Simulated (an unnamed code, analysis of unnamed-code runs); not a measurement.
# Barriers and time constants for electron exchange between the oxygen vacancy (+1/0) in rocksalt MgO and a nearby channel

## What is wanted

An oxygen vacancy in MgO, 8 Å from a conducting channel, can take an electron while a gate field is applied and return it afterwards. Whether this appears as a slow threshold drift, as in bias-temperature instability, or as fast hysteresis depends on the capture time under stress and the emission time in recovery. Both are estimated here from two computed relaxation energies and a chosen set of device conditions.

| quantity | symbol | value | unit | origin |
| --- | --- | --- | --- | --- |
| relaxation energy of charge +1 (trap empty): its energy on the structure of charge 0 over its own minimum | $\lambda_A$ | 0.4936 | eV | computed [1] |
| relaxation energy of charge 0 (trap filled): its energy on the structure of charge +1 over its own minimum | $\lambda_B$ | 0.4330 | eV | computed [1] |
| effective mode energy, mean of the two curves | $\hbar\omega$ | 60.1 | meV | computed [1] |
| band gap of the host | $E_g$ | 5.02 | eV | computed [1] |
| thermodynamic level less the energy of the channel electrons, without field | $\Delta E_0$ | 0.12 | eV | chosen condition |
| distance of the trap from the channel | $d$ | 8 | Å | chosen condition |
| field in the insulator under stress, pulling electrons in | $F$ | 3 | MV/cm | chosen condition |
| temperature | $T$ | 398 | K | chosen condition |
| electron density in the channel | $n$ | 1.00×10¹⁹ | cm⁻³ | chosen condition |
| capture cross-section without barrier and distance | $\sigma_0$ | 1×10⁻¹⁴ | cm² | assumed, of atomic size |
| thermal velocity | $v_{\rm th}$ | 2.00×10⁷ | cm/s | assumed, typical of a channel |
| decay length of the tunnelling probability | $x_0$ | 1 | Å | assumed |
| level (+1/0) above the valence edge, corrected | $\varepsilon$ | 2.385 | eV | computed [1] |

[1] Computed: unnamed code, LDA single points on the straight line between two relaxed structures.

Constants: $k_B$ = 8.6173×10⁻⁵ eV/K.

## Model

The magnesium neighbours of the vacancy stand further out when it is charged +1 than when it is neutral. Let $Q$ run along the straight line from the neutral structure to the charged one, with $x=Q/\Delta Q$. The first approximation is that both energies are parabolic in $x$. With the electron in the channel (A) and in the trap (B),

$$E_A=\lambda_A(1-x)^2,\qquad E_B=\lambda_Bx^2+\Delta E,\qquad \Delta E=\Delta E_0-eFd .$$

The last relation takes the field as uniform between channel and trap.

The electron changes place where the energies are equal. With $R=\lambda_B/\lambda_A$, this requires

$$(1-R)x^2-2x+1-\frac{\Delta E}{\lambda_A}=0,$$

$$x^*=\frac{1-\sqrt{1-(1-R)(1-\Delta E/\lambda_A)}}{1-R}.$$

The other root lies far outside the two minima, at very high energy. The barriers are

$$E_c=\lambda_A(1-x^*)^2,\qquad E_e=E_c-\Delta E=\lambda_Bx^{*2}.$$

For $R\to1$ the quadratic becomes linear, $x^*=(1-\Delta E/\lambda)/2$, and Marcus's form follows: $E_c=(\lambda+\Delta E)^2/4\lambda$.

For weak electronic coupling $V$ and classical nuclei, the golden rule is averaged over the thermal distribution of $x$:

$$k_c=\frac{2\pi}{\hbar}|V|^2\,\frac{\int e^{-E_A/k_BT}\,\delta(E_A-E_B)\,dx}{\int e^{-E_A/k_BT}\,dx}.$$

The lower integral is $\sqrt{\pi k_BT/\lambda_A}$. The delta function gives the inverse of the difference in slope at the crossing, so

$$k_c=\frac{2\pi}{\hbar}|V|^2\sqrt{\frac{\lambda_A}{\pi k_BT}}\;\frac{e^{-E_c/k_BT}}{s_A+s_B},$$

$$s_A=2\lambda_A(1-x^*),\qquad s_B=2\lambda_Bx^*.$$

Emission has $\lambda_B$ under the root and $E_e$ in the exponent. The roots differ by only about 6 %. Everything before the exponential is now replaced, for both directions, by an assumed capture flux with a tunnelling factor:

$$k=k_0e^{-E/k_BT},\qquad k_0=n\,v_{\rm th}\,\sigma_0\,e^{-d/x_0}.$$

This treats the channel as a reservoir at a single energy.

## Working

The chosen offset places the channel electrons at

$$E_{\rm ch}=\varepsilon-\Delta E_0=2.385-0.12=2.265\ \text{eV}$$

above the valence edge of MgO. The curvature ratio is

$$R=0.4330/0.4936=0.8772 .$$

**Capture under stress.** Since 1 MV/cm × 1 Å = 0.01 eV,

$$\Delta E=0.12-3\times8\times0.01=-0.12\ \text{eV}.$$

The filled state is now the lower one. In the next expression the numerator is a small difference, so intermediate digits should be kept:

$$x^*=\frac{1-\sqrt{1-(1-0.8772)(1+0.12/0.4936)}}{1-0.8772}=0.6473,$$

$$E_c=0.4936\,(1-0.6473)^2=0.0614\ \text{eV}.$$

Marcus's form with the mean relaxation energy gives

$$E_c^{\rm M}=\frac{(0.4633-0.12)^2}{2(0.4936+0.4330)}=0.0636\ \text{eV}.$$

**Emission without field.** Here $\Delta E=\Delta E_0=0.12$ eV, and

$$x_0^*=\frac{1-\sqrt{1-(1-0.8772)(1-0.12/0.4936)}}{1-0.8772}=0.3877,$$

$$E_e=0.4330\times0.3877^2=0.0651\ \text{eV}.$$

**Times.** The units cm⁻³ · cm/s · cm² leave s⁻¹:

$$k_0=10^{19}\times(2\times10^7)\times10^{-14}\times e^{-8/1}=6.71\times10^8\ \text{s}^{-1},$$

$$k_BT=8.6173\times10^{-5}\times398=0.03430\ \text{eV},$$

$$\tau_c=\frac{e^{0.0614/0.03430}}{6.71\times10^8}=8.9\times10^{-9}\ \text{s},$$

$$\tau_e=\frac{e^{0.0651/0.03430}}{6.71\times10^8}=9.9\times10^{-9}\ \text{s}.$$

**Zero-point motion.** The mean potential energy of a quantum oscillator is $\tfrac14\hbar\omega\coth(\hbar\omega/2k_BT)$. Setting it equal to the classical $\tfrac12k_BT^*$ gives

$$k_BT^*=\frac{0.0601}{2}\coth\frac{0.0601}{2\times0.03430}=0.0427\ \text{eV}.$$

Putting $k_BT^*$ into the exponents would shorten both times by about a third. It would also break detailed balance, so it indicates the size of the tunnelling effect and is not applied as a correction.

## The answer and its doubt

Under these conditions both barriers are near 0.06 eV and both times near 10 ns. The trap follows the gate signal and shows as noise or fast hysteresis, not as slow drift. The near equality of the two times comes from the chosen conditions: the field moves $\Delta E$ from +0.12 to −0.12 eV, and for $R=1$ the two barriers would be identical.

The offset decides whether the trap switches at all. It fills under stress and empties afterwards only if $0<\Delta E_0<eFd$, a window of 0.24 eV. For a real channel material, an LDA level in a host whose gap LDA underestimates cannot be placed that closely. The computed level lies slightly below midgap, and whether a real channel has its band at the implied energy has not been computed.

The barriers are only about twice $k_BT$, so the assumed prefactor largely sets the times. A decay length of 0.8 Å instead of 1 Å would lengthen both about sevenfold. The relaxation energies are probably too low, because ions beyond the supercell add to them in this polar crystal and LDA tends to spread the defect state too widely. If both rose by 0.3 eV, a rough allowance, the barriers would grow by about 0.07 eV and the times about eightfold.

A better number needs relaxation energies converged with cell size, a level from a hybrid functional or better, the band alignment to the actual channel, and a computed electronic coupling. Capture and emission times of single traps, measured against temperature and gate voltage, would test the barriers and the prefactor separately. In an amorphous or polycrystalline insulator, the spread of levels and relaxation energies would stretch the response over many decades of time.

## Are the curves parabolic?

The parabolas use only the end points of the line. Separate LDA single-point runs supply the energies elsewhere.

Computed points of the two curves, each over its own minimum (computed: unnamed code, LDA single points on the straight line between two relaxed structures):

| x | charge +1 (eV) | charge 0 (eV) |
| --- | --- | --- |
| −0.60 | 1.2597 | 0.1655 |
| −0.30 | 0.8330 | 0.0408 |
| 0 | 0.4936 | 0 |
| 0.33 | 0.2219 | 0.0489 |
| 0.67 | 0.0539 | 0.1978 |
| 1.00 | 0 | 0.4330 |
| 1.30 | 0.0446 | 0.7201 |
| 1.60 | 0.1785 | 1.0733 |

For the reference barriers, cubic splines with not-a-knot ends were laid through the computed points of each curve. The filled curve was shifted by $\Delta E$, and the crossing between the two minima was located.

| quantity | estimate | reference | unit | estimate less reference |
| --- | --- | --- | --- | --- |
| capture barrier under stress: two parabolas against the computed curves | 0.0614 | 0.0628 (a) | eV | −0.0014 (−2.2 %) |
| capture barrier, Marcus's form | 0.0636 | 0.0628 (a) | eV | +8.0×10⁻⁴ (+1.3 %) |
| emission barrier without field | 0.0651 | 0.0666 (a) | eV | −0.0015 (−2.3 %) |

(a) Crossing of cubic splines (not-a-knot) through the computed points between the two minima.

The two-parabola barriers are low by about 1.5 meV, which changes the times by only about 4 %. The table shows the cause. The empty state follows its parabola closely, but at $x=0.67$ the filled state lies between 3 and 4 meV above $\lambda_Bx^2$. Raising the filled curve by $\delta$ at the crossing raises the barrier by $\delta\,s_A/(s_A+s_B)$, because the crossing moves by $-\delta/(s_A+s_B)$ along a curve of slope $-s_A$. Under stress this fraction is about 0.4, which accounts for the miss. The smaller excess near $x=0.33$, with a fraction of about 0.6, does the same for emission.

Marcus's form comes closer through cancellation: averaging the relaxation energies raises the barrier by 2.2 meV, which more than offsets the 1.4 meV lost by neglecting anharmonicity.

The agreement tests harmonicity along this line only. A lower crossing may exist off the line, so the classical barriers are upper bounds when many modes take part. With equal force constants in both charge states the lowest crossing would lie exactly on the line. The modest difference between $\lambda_A$ and $\lambda_B$ suggests, without proving, that little is lost here.

Wall times in the study that this comes from, which may hold more runs than are used here (unnamed code), all on 4 threads of Intel Xeon Platinum 8488C (Sapphire Rapids), shared host:

| run | level | formula | atoms | charge | k-mesh | cutoff | runs | wall time |
| --- | --- | --- | --- | --- | --- | --- | --- | --- |
| cell relaxation | PBEsol | MgO | 2 | 0 | 11×11×11 | 420 eV | 1 | 1.8 s |
| DFPT phonons | PBEsol | MgO | 2 | 0 | 10×10×10 | 420 eV | 1 | 2.7 s |
| cell relaxation | LDA | MgO | 2 | 0 | 11×11×11 | 420 eV | 1 | 1.3 s |
| relaxation of atoms | LDA, spin-polarised | Mg32O31 | 63 | +1 | 1×1×1 | 420 eV | 1 | 17 s |
| relaxation of atoms | LDA | Mg32O31 | 63 | 0 | 1×1×1 | 420 eV | 1 | 9.2 s |
| write-host-input (post-processing) | LDA | MgO | 2 | 0 | – | – | 1 | 0.33 s |
| SCF | LDA | MgO | 8 | 0 | 2×2×2 | 420 eV | 1 | 0.3 s |
| SCF, from a saved state | LDA, spin-polarised | Mg32O31 | 63 | +1 | 1×1×1 | 420 eV | 8 | 4.4 to 7 s each |
| SCF, from a saved state | LDA | Mg32O31 | 63 | 0 | 1×1×1 | 420 eV | 8 | 2.3 to 3.1 s each |

Each time is that of one step. Some steps read the files of earlier runs, which need not all be listed here.
